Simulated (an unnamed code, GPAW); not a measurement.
# 2H-TaOSe bilayer, like faces together: work function by functional and basis

Aim: the work function of both faces of 2H-TaOSe bilayer, like faces together, and its spread over functionals and bases.

Main program and level: GPAW 26.7.0 and the unnamed code; unnamed-code plane waves; layer without images along its normal, relaxation of atoms and in-plane cell, with D3(BJ) dispersion; PAW set soft_1, in the first sound run; inputs show where later runs differ.

### Step 1. Starting point

The cell holds 6 atoms: 2 Se, 2 Ta and 2 O. Its edges and angles: a = 3.247 Å, b = 3.247 Å, c = 23.265 Å, α = 90.0°, β = 90.0°, γ = 120.0°. Regions: layer 1: 2H-TaOSe, 3 atoms (1 Se, 1 Ta and 1 O); layer 2: 2H-TaOSe, 3 atoms (1 Se, 1 Ta and 1 O). Vacuum lies along c.

### Step 2. Relaxation

Forces are removed first; all later runs use this geometry.

input.yaml

```yaml
crystal:
  lattice:
    - [3.24706, 0.0, 0.0]
    - [-1.62353, 2.8120364476, 0.0]
    - [0.0, 0.0, 23.264572306]
  atoms:
    - { symbol: Se, position: [0.3333333333, 0.6666666667, 0.3008866833] }
    - { symbol: Ta, position: [0.0, 0.0, 0.3873689357], spin: 1.0 }
    - { symbol: O, position: [0.3333333333, 0.6666666667, 0.4376734727] }
    - { symbol: Se, position: [0.6666666667, 0.3333333333, 0.6991133167] }
    - { symbol: Ta, position: [0.3333333333, 0.6666666667, 0.6126310643], spin: 1.0 }
    - { symbol: O, position: [0.6666666667, 0.3333333333, 0.5623265273] }
  periodic: [true, true, false]
magnetization:
  spin_polarized: true
kpoints:
  mp_grid: { grid: [12, 12, 1] }
hamiltonian:
  xc: pbe
  dispersion: d3bj
  pseudopotentials: { kind: paw, paw: { folder: soft_1 } }
scf:
  occupations: { method: fermi_dirac, width: 0.05 }
relax:
  f_tol: 0.01
  max_steps: 90
  cell: {}
```

Started as:

```bash
$ dft run input.yaml --threads 4 --pin off --max-ram 8192MiB --backend cpu --events-out ev --progress --plain --runs-dir out
```

Numbers of over 12 decimals in the logs are rounded to 6 here.

What it wrote:

```text
Warning: crystal.periodic: the lattice vector that does not repeat stood 0.000° off the slab's normal, 23.265 Å along it as the deck builds it. The run solves the slab on a vector along the normal, 42.329 Å long, with every atom where it was (on the deck's vector they left 14.00 Å outside them, and the widest stretch free of ions among them is 2.90 Å). A fractional position that the run reports is one of the run's ce [...]
crystal.periodic: the lattice vector that does not repeat stood 0.000° off the slab's normal, 23.265 Å along it as the deck builds it. The run solves the slab on a vector along the normal, 42.329 Å long, with every atom where it was (on the deck's vector they left 14.00 Å outside them, and the widest stretch free of ions among them is 2.90 Å). A fractional position that the run reports is one of the run's cell, which [...]
Engine: dft, x86_64-unknown-linux-gnu
Pseudopotentials: kind: paw
Pseudopotential: Se, paw, valence charge 16, recommended cutoff 420 eV (normal), soft_1/Se.paw
Pseudopotential: Ta, paw, valence charge 13, recommended cutoff 420 eV (normal), soft_1/Ta.paw
Pseudopotential: O, paw, valence charge 6, recommended cutoff 420 eV (normal), soft_1/O.paw
Functional definition: PBE
  parameter kappa = 0.804
  parameter beta = 0.066725
  exchange = pbe_x(kappa = kappa, mu = beta*pi^2/3)
  correlation = pbe_c(beta = beta)
Crystal: 6 atoms, lattice volume = 386.501 Å³
Basis set: ecut = 420 eV, 7713 PW (Γ), exchange–correlation on 48×48×576 points (8 copies of the dense FFT grid, shifted against one another)
Bands: 44, of which v1, the nominal top of the filled ones, is band 35 counted from 1 (34 counted from 0)
Symmetry: 6 space group operations
Space group: P3m1 (ITA 156), of the structure as read, at distance tolerance 7.3e-5 Å
Magnetic group: BNS 156.49 (UNI 1279), of the structure as read, at distance tolerance 7.3e-5 Å
k-points: 19 of 144 (time reversal used)
Non-local potential: Se, projectors of the file, l = 0: 2, l = 1: 2, l = 2: 3, l = 3: 1
Non-local potential: Ta, projectors of the file, l = 0: 3, l = 1: 2, l = 2: 2, l = 3: 1
Non-local potential: O, projectors of the file, l = 0: 2, l = 1: 2, l = 2: 1
PAW form: soft (Blöchl's): semilocal exchange-correlation on the pseudo side does not see the compensation charge
PAW one-centre angular grid: Se, 590 points (default); XC on 64 Gauss nodes
PAW one-centre angular grid: Ta, 590 points (default); XC on 64 Gauss nodes
PAW one-centre angular grid: O, 110 points (default); XC on 64 Gauss nodes
Initial density: superposition of atomic densities (neutral atoms: chi_scale 0, normalization atom)
Starting moments: Σ|m| = 2 μB on 2 of 6 sites
Initial wavefunctions: pseudopotential atomic-orbital guess
Functional: x = pbe(κ = 0.804, μ = 0.219515), c = pbe(β = 0.066725)
SCF iter   1: F=—  HF=-31946.910346 eV  |F-HF|=—  |Δ(HF+E_count)|=         —  Δρ=2.90e-2 (↑2.90e-2 ↓2.66e-2)  dr2=1.63e1  dr2_m=5.97e-2  M=1.740 μB ∫|m|=1.760 μB  β_m=0.30  ethr=3.10e-3  ⟨swp⟩=14.3  Hψ=10310  notcnv=0
Mixer restart at iter 1: flushing history
preconditioner: auto → LDOS  [metal: Δε(μ)=0.063 eV  Ē_g=8.315 eV  σ=0.050 eV  W_gap=0.30  n_scr=26 (ndim 8)  ℏωp=10.3 eV  f_vac=0.690  D(μ)=3.51/eV (n_scr^D=16)]
spin=Collinear: LDOS preconditioning applied to the charge; magnetization (m = ρ↑ − ρ↓) channel mixes plain (no charge-response kernel on spin).
SCF iter   2: F=—  HF=-31944.780643 eV  |F-HF|=—  |Δ(HF+E_count)|=    2.13e0  Δρ=1.71e-2 (↑1.71e-2 ↓1.51e-2)  dr2=6.12e0  dr2_m=3.22e-2  M=1.697 μB ∫|m|=1.727 μB  β_m=0.51  ethr=3.10e-3  ⟨swp⟩=2.9  Hψ=3302  notcnv=0  defer=96
SCF iter   3: F=—  HF=-31943.763927 eV  |F-HF|=—  |Δ(HF+E_count)|=    1.02e0  Δρ=3.54e-3 (↑3.07e-3 ↓3.54e-3)  dr2=8.15e-2  dr2_m=5.59e-3  M=1.546 μB ∫|m|=1.598 μB  β_m=0.58  ethr=3.10e-3  ⟨swp⟩=3.6  Hψ=3199  notcnv=0  defer=96
SCF iter   4: F=—  HF=-31943.803263 eV  |F-HF|=—  |Δ(HF+E_count)|=         —  Δρ=1.72e-3 (↑1.72e-3 ↓1.41e-3)  dr2=2.82e-2  dr2_m=4.25e-3  M=1.490 μB ∫|m|=1.519 μB  β_m=0.58  ethr=1.16e-4  ⟨swp⟩=3.2  Hψ=3797  notcnv=0  defer=102
SCF iter   5: F=—  HF=-31943.805947 eV  |F-HF|=—  |Δ(HF+E_count)|=   2.68e-3  Δρ=7.37e-4 (↑7.37e-4 ↓6.92e-4)  dr2=1.98e-3  dr2_m=1.23e-3  M=1.489 μB ∫|m|=1.515 μB  β_m=0.73  ethr=4.03e-5  ⟨swp⟩=3.0  Hψ=2694  notcnv=0  defer=102
SCF iter   6: F=—  HF=-31943.807518 eV  |F-HF|=—  |Δ(HF+E_count)|=   1.57e-3  Δρ=3.21e-4 (↑3.21e-4 ↓2.67e-4)  dr2=3.41e-3  dr2_m=2.12e-4  M=1.491 μB ∫|m|=1.514 μB  β_m=0.73  ethr=2.83e-6  ⟨swp⟩=3.5  Hψ=3549  notcnv=0  defer=102
SCF iter   7: F=—  HF=-31943.807516 eV  |F-HF|=—  |Δ(HF+E_count)|=   1.79e-6  Δρ=1.12e-4 (↑8.98e-5 ↓1.12e-4)  dr2=5.40e-5  dr2_m=2.77e-5  M=1.492 μB ∫|m|=1.514 μB  β_m=0.84  ethr=2.83e-6  ⟨swp⟩=2.7  Hψ=2400  notcnv=0  defer=102
SCF iter   8: F=—  HF=-31943.807585 eV  |F-HF|=—  |Δ(HF+E_count)|=   6.89e-5  Δρ=2.87e-5 (↑2.87e-5 ↓2.32e-5)  dr2=1.52e-5  dr2_m=1.45e-6  M=1.494 μB ∫|m|=1.515 μB  β_m=0.77  ethr=7.71e-8  ⟨swp⟩=3.8  Hψ=3738  notcnv=0  defer=102
SCF iter   9: F=—  HF=-31943.807587 eV  |F-HF|=—  |Δ(HF+E_count)|=   2.44e-6  Δρ=1.10e-5 (↑1.10e-5 ↓9.02e-6)  dr2=3.78e-6  dr2_m=2.28e-7  M=1.494 μB ∫|m|=1.516 μB  β_m=0.74  ethr=2.17e-8  ⟨swp⟩=3.1  Hψ=2892  notcnv=0  defer=102
SCF iter  10: F=—  HF=-31943.807588 eV  |F-HF|=—  |Δ(HF+E_count)|=   7.09e-7  Δρ=4.87e-6 (↑4.87e-6 ↓4.32e-6)  dr2=3.04e-7  dr2_m=5.48e-8  M=1.495 μB ∫|m|=1.516 μB  β_m=0.74  ethr=5.40e-9  ⟨swp⟩=3.0  Hψ=2721  notcnv=0  defer=102
SCF iter  11: F=—  HF=-31943.807588 eV  |F-HF|=—  |Δ(HF+E_count)|=   2.52e-7  Δρ=2.02e-6 (↑2.02e-6 ↓1.80e-6)  dr2=1.43e-8  dr2_m=1.03e-8  M=1.495 μB ∫|m|=1.516 μB  β_m=0.86  ethr=4.34e-10  ⟨swp⟩=3.3  Hψ=3270  notcnv=0  defer=102
SCF iter  12: F=—  HF=-31943.807588 eV  |F-HF|=—  |Δ(HF+E_count)|=   5.01e-8  Δρ=6.80e-7 (↑4.71e-7 ↓6.80e-7)  dr2=3.52e-9  dr2_m=9.01e-10  M=1.495 μB ∫|m|=1.516 μB  β_m=0.82  ethr=2.04e-11  ⟨swp⟩=3.7  Hψ=3882  notcnv=0  defer=102
SCF iter  13: F=-31943.807588 eV  HF=-31943.807588 eV  |F-HF|=3.49e-9  |Δ(HF+E_count)|=   6.14e-9  Δρ=2.62e-7 (↑1.83e-7 ↓2.62e-7)  dr2=9.64e-10  dr2_m=1.27e-10  M=1.495 μB ∫|m|=1.516 μB  ethr=5.02e-12  ⟨swp⟩=2.1  Hψ=6163  notcnv=0
SCF 1 converged in 13 iterations: F = -31943.807588 eV  dr2 = 9.64e-10
  greatest PAW one-centre occupation: 1.000 electrons in one spin orbital (limit 2), on the Se atom at site 0 (counted from 0), in its partial waves of l = 2
[...]
relax step   7: F+E_penalty+E_count = -31945.04589620 eV  Δ(F+E_penalty+E_count) = -3.779e-4 eV  max|allowed force component| = 6.299e-3 eV/Å  Δτ_max = 0.0123 Å  P = -0.006 N/m  Ω = 374.415 Å³  energy of the carried Pulay correction = +3.176e-3 eV  fix = [c, alpha, beta]  reactions: c -0.000 N/m  (7 SCF iters, dr2 threshold 5.50e-8 eV, accepted)
[...]
relax step   8: F+E_penalty+E_count = -31945.04328850 eV  Δ(F+E_penalty+E_count) = +2.608e-3 eV  max|allowed force component| = 6.252e-3 eV/Å  Δτ_max = 0.0000 Å  P = -0.066 N/m  Ω = 374.415 Å³  fix = [c, alpha, beta]  reactions: c -0.000 N/m  stress off target by 6.61e-2 N/m on what of the cell is left free  SCF on the basis re-selected at this cell (its energy is not comparable with the rows above)  (7 SCF iters)
[...]
relax step   9: F+E_penalty+E_count = -31945.04335016 eV  Δ(F+E_penalty+E_count) = -6.165e-5 eV  max|allowed force component| = 8.360e-4 eV/Å  Δτ_max = 0.0060 Å  P = +0.002 N/m  Ω = 374.321 Å³  energy of the carried Pulay correction = +2.511e-5 eV  fix = [c, alpha, beta]  reactions: c +0.000 N/m  (7 SCF iters, dr2 threshold 2.95e-9 eV, accepted)
iter 1 solved again at ethr=1.17e-7 eV; its pass at ethr=3.10e-3 eV (dr2=8.18e-5 eV) is discarded
SCF iter   1: F=—  HF=-31945.043321 eV  |F-HF|=—  |Δ(HF+E_count)|=         —  Δρ=6.50e-7 (↑6.50e-7 ↓6.10e-7)  dr2=4.98e-9  dr2_m=1.00e-10  M=1.256 μB ∫|m|=1.271 μB  β_m=0.65  ethr=1.17e-7  ⟨swp⟩=6.5  Hψ=18513  notcnv=0
eigensolver tolerance schedule: the retry pair's looser diagonalisation over-reported the residual by 16410.20 of it (diagonalisation noise at 1.62 of the residual, at the tolerance the schedule requests for it); recorded, not acted on — ethr = c·dr2/N_el stays at c = 1.0e-1
preconditioner: auto → LDOS  [metal: Δε(μ)=0.021 eV  Ē_g=10.131 eV  σ=0.050 eV  W_gap=0.10  n_scr=24 (ndim 8)  ℏωp=11.2 eV  f_vac=0.723  D(μ)=3.71/eV (n_scr^D=18)]
spin=Collinear: LDOS preconditioning applied to the charge; magnetization (m = ρ↑ − ρ↓) channel mixes plain (no charge-response kernel on spin).
SCF iter   2: F=—  HF=-31945.043329 eV  |F-HF|=—  |Δ(HF+E_count)|=   7.86e-6  Δρ=4.83e-7 (↑3.64e-7 ↓4.83e-7)  dr2=4.15e-9  dr2_m=5.02e-11  M=1.256 μB ∫|m|=1.271 μB  β_m=0.34  ethr=7.12e-12  ⟨swp⟩=7.0  Hψ=7101  notcnv=0
SCF iter   3: F=—  HF=-31945.043329 eV  |F-HF|=—  |Δ(HF+E_count)|=  1.09e-10  Δρ=3.02e-7 (↑2.09e-7 ↓3.02e-7)  dr2=9.05e-10  dr2_m=3.82e-11  M=1.256 μB ∫|m|=1.271 μB  β_m=0.67  ethr=5.93e-12  ⟨swp⟩=2.6  Hψ=2114  notcnv=0
SCF iter   4: F=—  HF=-31945.043329 eV  |F-HF|=—  |Δ(HF+E_count)|=   5.49e-9  Δρ=1.18e-7 (↑1.18e-7 ↓1.12e-7)  dr2=1.61e-10  dr2_m=1.30e-11  M=1.256 μB ∫|m|=1.271 μB  β_m=0.68  ethr=1.29e-12  ⟨swp⟩=3.1  Hψ=3540  notcnv=0
SCF iter   5: F=—  HF=-31945.043329 eV  |F-HF|=—  |Δ(HF+E_count)|=   3.15e-9  Δρ=6.68e-8 (↑6.53e-8 ↓6.68e-8)  dr2=5.25e-11  dr2_m=5.97e-12  M=1.256 μB ∫|m|=1.271 μB  β_m=0.80  ethr=1.00e-12  ⟨swp⟩=2.1  Hψ=2197  notcnv=0
SCF iter   6: F=—  HF=-31945.043329 eV  |F-HF|=—  |Δ(HF+E_count)|=   2.67e-9  Δρ=7.83e-8 (↑7.24e-8 ↓7.83e-8)  dr2=6.85e-11  dr2_m=1.08e-12  M=1.256 μB ∫|m|=1.271 μB  β_m=0.76  ethr=1.00e-12  ⟨swp⟩=2.2  Hψ=2206  notcnv=0
SCF iter   7: F=—  HF=-31945.043329 eV  |F-HF|=—  |Δ(HF+E_count)|=  2.62e-10  Δρ=4.41e-8 (↑4.36e-8 ↓4.41e-8)  dr2=2.03e-11  dr2_m=3.48e-13  M=1.256 μB ∫|m|=1.271 μB  β_m=0.69  ethr=1.00e-12  ⟨swp⟩=1.6  Hψ=1997  notcnv=0
SCF iter   8: F=-31945.043329 eV  HF=-31945.043329 eV  |F-HF|=2.66e-10  |Δ(HF+E_count)|=  1.20e-10  Δρ=1.92e-8 (↑1.76e-8 ↓1.92e-8)  dr2=4.66e-12  dr2_m=7.95e-14  M=1.256 μB ∫|m|=1.271 μB  ethr=1.00e-12  ⟨swp⟩=9.2  Hψ=8916  notcnv=0
SCF 10 converged in 8 iterations: F = -31945.043329 eV  dr2 = 4.66e-12
relax step  10: F+E_penalty+E_count = -31945.04332902 eV  Δ(F+E_penalty+E_count) = +2.114e-5 eV  max|allowed force component| = 8.355e-4 eV/Å  Δτ_max = 0.0000 Å  P = +0.002 N/m  Ω = 374.321 Å³  fix = [c, alpha, beta]  reactions: c +0.000 N/m  stress off target by 1.79e-3 N/m on what of the cell is left free  SCF on the basis re-selected at this cell (its energy is not comparable with the rows above)  (8 SCF iters)
basis re-selected at this cell: Δ(F+E_penalty+E_count) = +2.114e-5 eV, ΔP = -0.000 N/m vs the last step (what re-selecting the basis moved, of the pressure what is left beyond the Pulay correction that the steps carried, after the strain that the cell walked since its last selection, with what the two solves' SCF thresholds leave and, on support functions, any second-order correction that the steps lacked; it is no m [...]
an SCF from antiferromagnetic starting moments (0.00, -1.00, 0.00, 0.00, 1.00, 0.00 Bohr magnetons, atom by atom) was not made, so that it is not known whether that order lies lower: the deck asks for what bars it, or types moments that do (magnetization.spin_polarized, in the input reference, names some of the keys), or the run goes by scf.lower_state_search: light, the default, which as a rule tries one only behind [...]
SCF converged after 8 iterations
Magnetization: 1.2557 μB (35.6278 up, 34.3722 down)
Absolute magnetization: 1.2716 μB (∫|ρ↑−ρ↓|, with the PAW one-centre terms)
Spin contamination: 0.0048 ħ² per cell (⟨S²⟩ above its minimum at these occupations)
Per-site moments (μB) at R_I (Å): [(0.016196, 1.066170), (0.185315, 0.870924), (0.069591, 0.870924), (0.015680, 1.067510), (0.190685, 0.868424), (0.074934, 0.868424)]
Free energy (F): -31945.043329 eV
Harris-Foulkes:  -31945.043329 eV  (|F-HF|=2.66e-10)
Internal energy: -31945.012879 eV  (E = F + TS)
E sigma→0 (E₀):  -31945.028104 eV
Entropy (-TS):   -0.030450 eV (-5.075 meV/atom)
Fermi energy:    -4.993531 eV
--- Per-component energies (eV) ---
  E_band       = -2224.679023
  E_kinetic    = 1343.767545
  E_local      = -358478.353770  (includes V_loc(G=0)·N_el)
  E_nonlocal   = -625.879826
  E_hartree    = 178517.205867
  E_xc         = -956.342382
  E_vxc        = -831.367622  (∫ρ·V_xc dr)
  E_paw        = -21193.773752  (= ΣΔE_a)
  E_vpaw       = -667.258425  (= ΣTr[D̂ρ^β])
  E_aug_tail   = 0.000987  (compensation charges beyond the density's cutoff)
  E_ewald      = 169450.066957
  E_disp       = -1.704505  (pairwise vdW)
  E_smearing   = -0.030450  (= −TS)
  E_closure    = 0.000000  (closes the sum)
  Σ components = -31945.043329   (vs F -31945.043329, Δ=0.00e0)
--- Forces (eV/Å), atoms counted from 1 ---
  atom   1  Se     0.00000000    -0.00000000    -0.00066549
  atom   2  Ta    -0.00000000    -0.00000000     0.00072949
  atom   3  O     -0.00000000    -0.00000000    -0.00035433
  atom   4  Se     0.00000000    -0.00000000     0.00012382
  atom   5  Ta     0.00000000    -0.00000000     0.00083546
  atom   6  O      0.00000000    -0.00000000    -0.00066901
  max |Σ_I F_I| component: 5.49e-8 eV/Å
--- 2D stress c σ (N/m, compression-positive) ---
        0.001788      -0.000000       0.000000
       -0.000000       0.001788       0.000000
        0.000000       0.000000       0.000000
  P = ½ c Tr σ = 0.0018 N/m
--- Relaxed structure (8 steps of the walk, 7 accepted, 2 SCFs on fresh bases) ---
  F+E_penalty+E_count = -31945.04332902 eV   max|allowed force component| = 8.355e-4 eV/Å   (the final SCF, on the basis selected at the relaxed cell)
  cell:  # Å, volume = 374.3212 Å³
    - [3.195488, -1.908552575724224e-18, 0]
    - [-1.597744, 2.767374, 0]
    - [0, 0, 42.329145]
  atoms:
    - { symbol: Se, position: [0.333333, 0.666667, 0.179659] }
    - { symbol: Ta, position: [4.5176258362556935e-17, 6.784696261580228e-17, 0.222423] }
    - { symbol: O, position: [0.333333, 0.666667, 0.246677] }
    - { symbol: Se, position: [0.666667, 0.333333, 0.369927] }
    - { symbol: Ta, position: [0.333333, 0.666667, 0.327053] }
    - { symbol: O, position: [0.666667, 0.333333, 0.303095] }
```

The job ended after 98 s (4 threads of AMD EPYC 9R14 (Zen 4), shared host; peak memory 1.2 GiB).

Relaxation path:

```tsv
step	energy less that of the first step (eV)	largest force component (eV/Å)	volume (Å³)
1	0.0000	2.7974	386.50
2	-1.0910	1.1192	380.19
3	-1.1969	0.0841	370.61
4	-1.2333	0.2035	374.00
5	-1.2265	0.1979	373.46
6	-1.2379	0.0297	374.62
7	-1.2383	0.0063	374.41
8*	-1.2357	0.0063	374.41
9	-1.2358	0.0008	374.32
10*	-1.2357	0.0008	374.32
```

Relaxation steps marked * repeat the geometry before them on a plane-wave basis chosen anew for their cell, so energy and pressure can jump there. Relaxation step 5 was tried and not accepted.

The run keeps the 6 symmetry operations that it works with, so distortions that break them were not tested.

```tsv
cell as run	before	after	change
a (Å)	3.247	3.195	-1.6 %
b (Å)	3.247	3.195	-1.6 %
```

The atoms that moved most (Å, along periodic axes as changes of fractional coordinates times the final cell, across vacuum about the mean position):

```tsv
atom	dx	dy	dz	length
Se4	0.000	0.000	-0.606	0.606
Se1	0.000	0.000	0.605	0.605
Ta5	0.000	0.000	-0.409	0.409
Ta2	0.000	0.000	0.403	0.403
O3	0.000	0.000	0.259	0.259
O6	0.000	0.000	-0.253	0.253
```

The relaxed structure:

```xyz
6
Lattice="3.1955 0.0000 0.0000 -1.5977 2.7674 0.0000 0.0000 0.0000 42.3291" Properties=species:S:1:pos:R:3
Se    0.0000    1.8449    7.6048
Ta    0.0000    0.0000    9.4150
O     0.0000    1.8449   10.4416
Se    1.5977    0.9225   15.6587
Ta    0.0000    1.8449   13.8439
O     1.5977    0.9225   12.8297
```

Numbers from this step:

* free energy: -31945.0433 eV
* smearing term TS: 0.03045 eV
* magnetization: 1.256 μB
* absolute magnetization: 1.272 μB
* site moments: 0.01620, 0.1853, 0.06959, 0.01568, 0.1907, 0.07493 μB
* symmetry operations: 6

Site moment by atom:

```tsv
atom	site moment (μB)
Se1	0.016
Ta2	0.185
O3	0.070
Se4	0.016
Ta5	0.191
O6	0.075
```

The relaxation lowered the energy of the cell by 1.24 eV.

(Continued in part 2 of 3.)

[Logs are printed without paths, hosts, clocks, repeated set-up lines and the standing remarks that a program may print on its own settings, such as how far it seeks lower states.]

[Hosts, paths, dates, database ids (printed as entryN), source tags and the programs' standing remarks are cut or masked in the printed files.]
